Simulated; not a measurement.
# A vacancy of Si at several sites of amorphous Si (100 atoms)

At which site of amorphous Si (100 atoms) does a vacancy of Si cost least, and what about the site decides it?

Calculated with an electronic-structure code; Kohn-Sham DFT, PBE, PAW (set soft_2), plane waves.

## Step 1: Starting point

The cell holds 100 atoms: 100 Si. Cell: a = 12.727 Å, b = 12.727 Å, c = 12.727 Å, α = 90.0°, β = 90.0°, γ = 90.0°. 100 atoms (100 Si) placed at random at 2.26 g/cm³, melted at 2500 K for 10 ps at fixed volume with the EDIP (Justo, Bazant, Kaxiras, Bulatov and Yip, Phys. Rev. B 58, 2539 (1998)). Quenched from 2500 K to 700 K at 500 K/ps and fixed volume, annealed at 700 K for 50 ps, held 5 ps.

What the set-up can't give: The quench rate of 500 K/ps is many orders above laboratory rates, so the cell is likely richer in defects and strain than a real sample. The network of bonds at the start is that of the classical potential that made the cell, and needn't be the one that DFT or experiment would give. The Brillouin zone is sampled at Γ only, in a cell whose shortest periodic width is 13 Å.

## Step 2: Single point at the start

The forces at the start show how far the geometry lies from a minimum of this functional.

input.yaml

```yaml
crystal:
  lattice:
    - [12.7275, 0.0, 0.0]
    - [0.0, 12.7275, 0.0]
    - [0.0, 0.0, 12.7275]
  atoms:
    - { symbol: Si, position: [0.63766, 0.36053, 0.6339] }
    - { symbol: Si, position: [0.68604, 0.11519, 0.72643] }
    - { symbol: Si, position: [0.17468, 0.63856, 0.27994] }
    - { symbol: Si, position: [0.15041, 0.36638, 0.40521] }
    - { symbol: Si, position: [0.76297, 0.65288, 0.94255] }
    - { symbol: Si, position: [0.07626, 0.33436, 0.71234] }
    - { symbol: Si, position: [0.59077, 0.24704, 0.21571] }
    - { symbol: Si, position: [0.0761, 0.84058, 0.10534] }
    - { symbol: Si, position: [0.02313, 0.5449, 0.03905] }
    - { symbol: Si, position: [0.55503, 0.99529, 0.53145] }
    - { symbol: Si, position: [0.42397, 0.60952, 0.35348] }
    - { symbol: Si, position: [0.81042, 0.38319, 0.85508] }
    - { symbol: Si, position: [0.07527, 0.45578, 0.54581] }
    - { symbol: Si, position: [0.69997, 0.54184, 0.6576] }
    - { symbol: Si, position: [0.50184, 0.5152, 0.12316] }
    - { symbol: Si, position: [0.75446, 0.16826, 0.40931] }
    - { symbol: Si, position: [0.28697, 0.18545, 0.9147] }
    - { symbol: Si, position: [0.90155, 0.47372, 0.46216] }
    - { symbol: Si, position: [0.83322, 0.55437, 0.09323] }
    - { symbol: Si, position: [0.6469, 0.32289, 0.45177] }
    - { symbol: Si, position: [0.15632, 0.88536, 0.41262] }
    - { symbol: Si, position: [0.05963, 0.73795, 0.74448] }
    - { symbol: Si, position: [0.68832, 0.72614, 0.2153] }
    - { symbol: Si, position: [0.17837, 0.68377, 0.61869] }
    - { symbol: Si, position: [0.87176, 0.54723, 0.63865] }
    - { symbol: Si, position: [0.08804, 0.02992, 0.79588] }
    - { symbol: Si, position: [0.96171, 0.46268, 0.77476] }
    - { symbol: Si, position: [0.7411, 0.47185, 0.36132] }
    - { symbol: Si, position: [0.60324, 0.57615, 0.27903] }
    - { symbol: Si, position: [0.82106, 0.37343, 0.03769] }
    - { symbol: Si, position: [0.2768, 0.03918, 0.0339] }
    - { symbol: Si, position: [0.93311, 0.6472, 0.41551] }
    - { symbol: Si, position: [0.40605, 0.62179, 0.86218] }
    - { symbol: Si, position: [0.15264, 0.06201, 0.47596] }
    - { symbol: Si, position: [0.42134, 0.64061, 0.52606] }
    - { symbol: Si, position: [0.9483, 0.96858, 0.04935] }
    - { symbol: Si, position: [0.05474, 0.20878, 0.40373] }
    - { symbol: Si, position: [0.06649, 0.96206, 0.25851] }
    - { symbol: Si, position: [0.21281, 0.4513, 0.24408] }
    - { symbol: Si, position: [0.89501, 0.27937, 0.46884] }
    - { symbol: Si, position: [0.78681, 0.72748, 0.49597] }
    - { symbol: Si, position: [0.39646, 0.4345, 0.26397] }
    - { symbol: Si, position: [0.41352, 0.01945, 0.17252] }
    - { symbol: Si, position: [0.88068, 0.68676, 0.22852] }
    - { symbol: Si, position: [0.62321, 0.74505, 0.04333] }
    - { symbol: Si, position: [0.03022, 0.23597, 0.01858] }
    - { symbol: Si, position: [0.78072, 0.27628, 0.70568] }
    - { symbol: Si, position: [0.38987, 0.84467, 0.1057] }
    - { symbol: Si, position: [0.43761, 0.12581, 0.43148] }
    - { symbol: Si, position: [0.30666, 0.15677, 0.5537] }
    - { symbol: Si, position: [0.36076, 0.78979, 0.78738] }
    - { symbol: Si, position: [0.51444, 0.0894, 0.78233] }
    - { symbol: Si, position: [0.32334, 0.32648, 0.46324] }
    - { symbol: Si, position: [0.45735, 0.36666, 0.00333] }
    - { symbol: Si, position: [0.22146, 0.87095, 0.00309] }
    - { symbol: Si, position: [0.84878, 0.19268, 0.04435] }
    - { symbol: Si, position: [0.01321, 0.03819, 0.61698] }
    - { symbol: Si, position: [0.91815, 0.95795, 0.84849] }
    - { symbol: Si, position: [0.80738, 0.14377, 0.21829] }
    - { symbol: Si, position: [0.37003, 0.19988, 0.73058] }
    - { symbol: Si, position: [0.55604, 0.10907, 0.09545] }
    - { symbol: Si, position: [0.5149, 0.83482, 0.62432] }
    - { symbol: Si, position: [0.98738, 0.13998, 0.24573] }
    - { symbol: Si, position: [0.4779, 0.18419, 0.9456] }
    - { symbol: Si, position: [0.18262, 0.8676, 0.8181] }
    - { symbol: Si, position: [0.25798, 0.37861, 0.95598] }
    - { symbol: Si, position: [0.78764, 0.9676, 0.15178] }
    - { symbol: Si, position: [0.36373, 0.46928, 0.58492] }
    - { symbol: Si, position: [0.50868, 0.90334, 0.79466] }
    - { symbol: Si, position: [0.34496, 0.85402, 0.39596] }
    - { symbol: Si, position: [0.67665, 0.99596, 0.00619] }
    - { symbol: Si, position: [0.86362, 0.91265, 0.60013] }
    - { symbol: Si, position: [0.33033, 0.80014, 0.58995] }
    - { symbol: Si, position: [0.12737, 0.39162, 0.0842] }
    - { symbol: Si, position: [0.20089, 0.50309, 0.68299] }
    - { symbol: Si, position: [0.65853, 0.91309, 0.27648] }
    - { symbol: Si, position: [0.94712, 0.21978, 0.62484] }
    - { symbol: Si, position: [0.6786, 0.52218, 0.84607] }
    [... 16 atom lines left out ...]
    - { symbol: Si, position: [0.51016, 0.45675, 0.84522] }
    - { symbol: Si, position: [0.73104, 0.0484, 0.55637] }
    - { symbol: Si, position: [0.79061, 0.09158, 0.88338] }
    - { symbol: Si, position: [0.6562, 0.84975, 0.88782] }
    - { symbol: Si, position: [0.48332, 0.9674, 0.35146] }
    - { symbol: Si, position: [0.10296, 0.08203, 0.10703] }
kpoints:
  mp_grid: { grid: [1, 1, 1] }
hamiltonian:
  xc: pbe
scf:
  occupations: { method: fermi_dirac, width: 0.025 }
output:
  forces: true
```

On the command line:

```bash
$ dft run input.yaml --threads 4 --pin off --max-ram 8192MiB --backend cpu --events-out ev --progress --plain --runs-dir out
```

Numbers of over 12 decimals in the logs are rounded to 6 here.

The program printed:

```text
[...]
Pseudopotentials: kind: paw
Pseudopotential: Si, paw, valence charge 4, recommended cutoff 420 eV (normal), Si.paw
[...]
Crystal: 100 atoms, lattice volume = 2061.718 Å³
Basis set: ecut = 420 eV, 40339 PW (Γ), exchange–correlation on 180×180×180 points (8 copies of the dense FFT grid, shifted against one another)
Bands: 300, of which v1, the nominal top of the filled ones, is band 200 counted from 1 (199 counted from 0)
Symmetry: 1 space group operations
Space group: P1 (ITA 1), of the structure as read, at distance tolerance 1.3e-4 Å
k-points: 1
[...]
Initial density: superposition of atomic densities (neutral atoms: chi_scale 0, normalization atom), corrected by the library's trained network
Initial wavefunctions: pseudopotential atomic-orbital guess
[...]
SCF iter   1: F=—  HF=-63542.060028 eV  |F-HF|=—  |Δ(HF+E_count)|=         —  Δρ=4.29e-3  dr2=1.29e0  ethr=1.77e-3  ⟨swp⟩=6.0  Hψ=1392  notcnv=0  defer=48
preconditioner: auto → Resta (q_TF=auto, 2.076 Å⁻¹)  ε∞=5.9  [insulator: Δε(μ)=0.129 eV  Ē_g=7.411 eV  σ=0.025 eV  W_gap=0.86  n_scr=304 (ndim 8)  ℏωp=16.4 eV  f_vac=0.005  D(μ)=11.01/eV (n_scr^D=26)  ε∞_Penn≈5.9]
SCF iter   2: F=—  HF=-63541.910001 eV  |F-HF|=—  |Δ(HF+E_count)|=   1.50e-1  Δρ=2.24e-3  dr2=2.25e-1  ethr=3.22e-4  ⟨swp⟩=1.0  Hψ=345  notcnv=0  defer=70
SCF iter   3: F=—  HF=-63541.880815 eV  |F-HF|=—  |Δ(HF+E_count)|=   2.92e-2  Δρ=4.67e-4  dr2=7.17e-3  ethr=5.62e-5  ⟨swp⟩=4.0  Hψ=440  notcnv=0  defer=15
automatic band count: iteration 3 solves 232 bands in place of 300: the levels show a gap, and the empty bands left out lie too high to hold charge; the band table lists the bands solved (type scf.n_extra_bands for more)
SCF iter   4: F=—  HF=-63541.882858 eV  |F-HF|=—  |Δ(HF+E_count)|=   2.04e-3  Δρ=1.37e-4  dr2=1.12e-3  ethr=1.79e-6  ⟨swp⟩=3.0  Hψ=471  notcnv=0  defer=15
SCF iter   5: F=—  HF=-63541.883511 eV  |F-HF|=—  |Δ(HF+E_count)|=   6.53e-4  Δρ=4.70e-5  dr2=1.94e-4  ethr=2.81e-7  ⟨swp⟩=2.0  Hψ=339  notcnv=0  defer=15
SCF iter   6: F=—  HF=-63541.883664 eV  |F-HF|=—  |Δ(HF+E_count)|=   1.53e-4  Δρ=1.83e-5  dr2=2.73e-5  ethr=4.84e-8  ⟨swp⟩=2.0  Hψ=339  notcnv=0  defer=15
SCF iter   7: F=—  HF=-63541.883670 eV  |F-HF|=—  |Δ(HF+E_count)|=   6.78e-6  Δρ=6.45e-6  dr2=2.88e-6  ethr=6.83e-9  ⟨swp⟩=2.0  Hψ=432  notcnv=0  defer=15
SCF iter   8: F=—  HF=-63541.883675 eV  |F-HF|=—  |Δ(HF+E_count)|=   4.22e-6  Δρ=2.28e-6  dr2=4.02e-7  ethr=7.21e-10  ⟨swp⟩=2.0  Hψ=412  notcnv=0  defer=15
SCF iter   9: F=-63541.883675 eV  HF=-63541.883675 eV  |F-HF|=2.31e-8  |Δ(HF+E_count)|=   5.43e-7  Δρ=8.40e-7  dr2=5.03e-8  ethr=2.50e-11  ⟨swp⟩=5.0  Hψ=891  notcnv=0
SCF 1 converged in 9 iterations: F = -63541.883675 eV  dr2 = 5.03e-8
[...]
SCF converged after 9 iterations
Free energy (F): -63541.883675 eV
Harris-Foulkes:  -63541.883675 eV  (|F-HF|=2.31e-8)
Internal energy: -63541.834096 eV  (E = F + TS)
E sigma→0 (E₀):  -63541.858886 eV
Entropy (-TS):   -0.049579 eV (-0.496 meV/atom)
Fermi energy:    6.097127 eV
--- Per-component energies (eV) ---
[...]
Σ components = -63541.883675   (vs F -63541.883675, Δ=0.00e0)
--- Forces (eV/Å), atoms counted from 1 ---
  atom   1  Si     0.09306542     0.99506249    -0.58703899
  atom   2  Si     0.61056886     0.33365156     0.30750338
  atom   3  Si    -0.40911986    -0.70100811     0.88056424
  atom   4  Si     1.11024876    -0.11209747    -0.75100760
[...]
atom 100  Si    -0.73694197     0.43074731    -0.80665377
  max |Σ_I F_I| component: 1.57e-5 eV/Å
```

It took 14 s on 4 threads of Arm Neoverse V2, shared host; peak memory 2 GiB.

The r.m.s. force at the start is 0.70 eV/Å.

## Step 3: Relaxation

The atoms are relaxed in the fixed cell, aiming at the force tolerance of the input.

input.yaml

```yaml
crystal:
  lattice:
    - [12.7275, 0.0, 0.0]
    - [0.0, 12.7275, 0.0]
    - [0.0, 0.0, 12.7275]
  atoms:
    [... the 100 atom lines of step 2 ...]
kpoints:
  mp_grid: { grid: [1, 1, 1] }
hamiltonian:
  xc: pbe
scf:
  occupations: { method: fermi_dirac, width: 0.025 }
output:
  forces: true
relax:
  f_tol: 0.05
  max_steps: 120
```

The program printed:

```text
[...]
Crystal: 100 atoms, lattice volume = 2061.718 Å³
Basis set: ecut = 420 eV, 40339 PW (Γ), exchange–correlation on 180×180×180 points (8 copies of the dense FFT grid, shifted against one another)
Bands: 300, of which v1, the nominal top of the filled ones, is band 200 counted from 1 (199 counted from 0)
Symmetry: 1 space group operations
[...]
k-points: 1
[...]
SCF iter   1: F=—  HF=-63542.060028 eV  |F-HF|=—  |Δ(HF+E_count)|=         —  Δρ=4.29e-3  dr2=1.29e0  ethr=1.77e-3  ⟨swp⟩=6.0  Hψ=1392  notcnv=0  defer=48
[...]
SCF iter   6: F=—  HF=-63541.883637 eV  |F-HF|=—  |Δ(HF+E_count)|=   1.73e-4  Δρ=1.91e-5  dr2=3.20e-5  ethr=5.39e-8  ⟨swp⟩=2.0  Hψ=309  notcnv=0  defer=83
SCF iter   7: F=-63541.883673 eV  HF=-63541.883670 eV  |F-HF|=2.43e-6  |Δ(HF+E_count)|=   3.35e-5  Δρ=6.42e-6  dr2=3.84e-6  ethr=7.99e-9  ⟨swp⟩=4.0  Hψ=756  notcnv=0
SCF 1 converged in 7 iterations: F = -63541.883673 eV  dr2 = 3.84e-6
[...]
relax step   1: F+E_penalty+E_count = -63541.88367256 eV  Δ(F+E_penalty+E_count) = +0.000e0 eV  max|allowed force component| = 2.589e0 eV/Å  Δτ_max = 0.0000 Å  (7 SCF iters, dr2 threshold 6.25e-5 eV, accepted)
[...]
relax step   2: F+E_penalty+E_count = -63548.41940675 eV  Δ(F+E_penalty+E_count) = -6.536e0 eV  max|allowed force component| = 9.753e-1 eV/Å  Δτ_max = 0.1946 Å  (6 SCF iters, dr2 threshold 1.00e-4 eV, accepted)
[...]
relax step   3: F+E_penalty+E_count = -63551.57624533 eV  Δ(F+E_penalty+E_count) = -3.157e0 eV  max|allowed force component| = 6.086e-1 eV/Å  Δτ_max = 0.1949 Å  (6 SCF iters, dr2 threshold 5.95e-5 eV, accepted)
relax step   4: F+E_penalty+E_count = -63553.35311609 eV  Δ(F+E_penalty+E_count) = -1.777e0 eV  max|allowed force component| = 4.673e-1 eV/Å  Δτ_max = 0.2000 Å  (6 SCF iters, dr2 threshold 5.26e-5 eV, accepted)
relax step   5: F+E_penalty+E_count = -63554.05279188 eV  Δ(F+E_penalty+E_count) = -6.997e-1 eV  max|allowed force component| = 3.385e-1 eV/Å  Δτ_max = 0.1949 Å  (6 SCF iters, dr2 threshold 8.50e-5 eV, accepted)
relax step   6: F+E_penalty+E_count = -63554.24528122 eV  Δ(F+E_penalty+E_count) = -1.925e-1 eV  max|allowed force component| = 2.468e-1 eV/Å  Δτ_max = 0.2000 Å  (6 SCF iters, dr2 threshold 6.01e-5 eV, accepted)
relax step   7: F+E_penalty+E_count = -63554.38931127 eV  Δ(F+E_penalty+E_count) = -1.440e-1 eV  max|allowed force component| = 2.192e-1 eV/Å  Δτ_max = 0.1943 Å  (6 SCF iters, dr2 threshold 3.20e-5 eV, accepted)
relax step   8: F+E_penalty+E_count = -63554.45042806 eV  Δ(F+E_penalty+E_count) = -6.112e-2 eV  max|allowed force component| = 3.046e-1 eV/Å  Δτ_max = 0.1742 Å  (7 SCF iters, dr2 threshold 2.56e-5 eV, accepted)
relax step   9: F+E_penalty+E_count = -63554.54377320 eV  Δ(F+E_penalty+E_count) = -9.335e-2 eV  max|allowed force component| = 3.623e-1 eV/Å  Δτ_max = 0.1911 Å  (6 SCF iters, dr2 threshold 7.32e-5 eV, accepted)
relax step  10: F+E_penalty+E_count = -63554.65743264 eV  Δ(F+E_penalty+E_count) = -1.137e-1 eV  max|allowed force component| = 2.481e-1 eV/Å  Δτ_max = 0.1950 Å  (5 SCF iters, dr2 threshold 1.00e-4 eV, accepted)
relax step  11: F+E_penalty+E_count = -63554.76549821 eV  Δ(F+E_penalty+E_count) = -1.081e-1 eV  max|allowed force component| = 2.004e-1 eV/Å  Δτ_max = 0.1960 Å  (6 SCF iters, dr2 threshold 2.88e-5 eV, accepted)
relax step  12: F+E_penalty+E_count = -63554.80490440 eV  Δ(F+E_penalty+E_count) = -3.941e-2 eV  max|allowed force component| = 1.393e-1 eV/Å  Δτ_max = 0.1960 Å  (6 SCF iters, dr2 threshold 1.88e-5 eV, accepted)
relax step  13: F+E_penalty+E_count = -63554.82422004 eV  Δ(F+E_penalty+E_count) = -1.932e-2 eV  max|allowed force component| = 6.649e-2 eV/Å  Δτ_max = 0.0652 Å  (6 SCF iters, dr2 threshold 9.37e-6 eV, accepted)
[...]
relax step  14: F+E_penalty+E_count = -63554.82797229 eV  Δ(F+E_penalty+E_count) = -3.752e-3 eV  max|allowed force component| = 3.208e-2 eV/Å  Δτ_max = 0.0181 Å  (7 SCF iters, accepted)
SCF converged after 7 iterations
Free energy (F): -63554.827972 eV
[...]
Internal energy: -63554.826063 eV  (E = F + TS)
E sigma→0 (E₀):  -63554.827017 eV
Entropy (-TS):   -0.001910 eV (-0.019 meV/atom)
Fermi energy:    6.066249 eV
[...]
Σ components = -63554.827972   (vs F -63554.827972, Δ=0.00e0)
--- Forces (eV/Å), atoms counted from 1 ---
  atom   1  Si     0.00325049     0.00177915    -0.00089141
  atom   2  Si     0.00068355    -0.00142367    -0.00629157
  atom   3  Si     0.00244350     0.00493147     0.00075174
  atom   4  Si     0.00094264    -0.00836045    -0.00172343
[...]
atom 100  Si     0.00670298    -0.00634164     0.00025688
  max |Σ_I F_I| component: 5.13e-5 eV/Å
--- Relaxed structure (14 steps of the walk, 14 accepted, 0 SCFs on fresh bases) ---
  F+E_penalty+E_count = -63554.82797229 eV   max|allowed force component| = 3.208e-2 eV/Å
  atoms:
    - { symbol: Si, position: [0.649366, 0.370815, 0.618416] }
    - { symbol: Si, position: [0.688794, 0.110490, 0.747436] }
    - { symbol: Si, position: [0.152664, 0.646329, 0.298569] }
    - { symbol: Si, position: [0.174672, 0.348193, 0.396527] }
[...]
- { symbol: Si, position: [0.089269, 0.119316, 0.088053] }
```

The job ended after 2.3 min (4 threads; peak memory 2 GiB; 8.7 min of CPU time).

The relaxation converged after 14 steps, 12.9 eV below its start, with a largest force component of 0.032 eV/Å.

[end of part 1 of 2]

[Logs are printed without paths, hosts, clocks, repeated set-up lines and the standing remarks that a program may print on its own settings, such as how far it seeks lower states.]

[Hosts, paths, dates, database ids (printed as entryN), source tags and the programs' standing remarks are cut or masked in the printed files.]
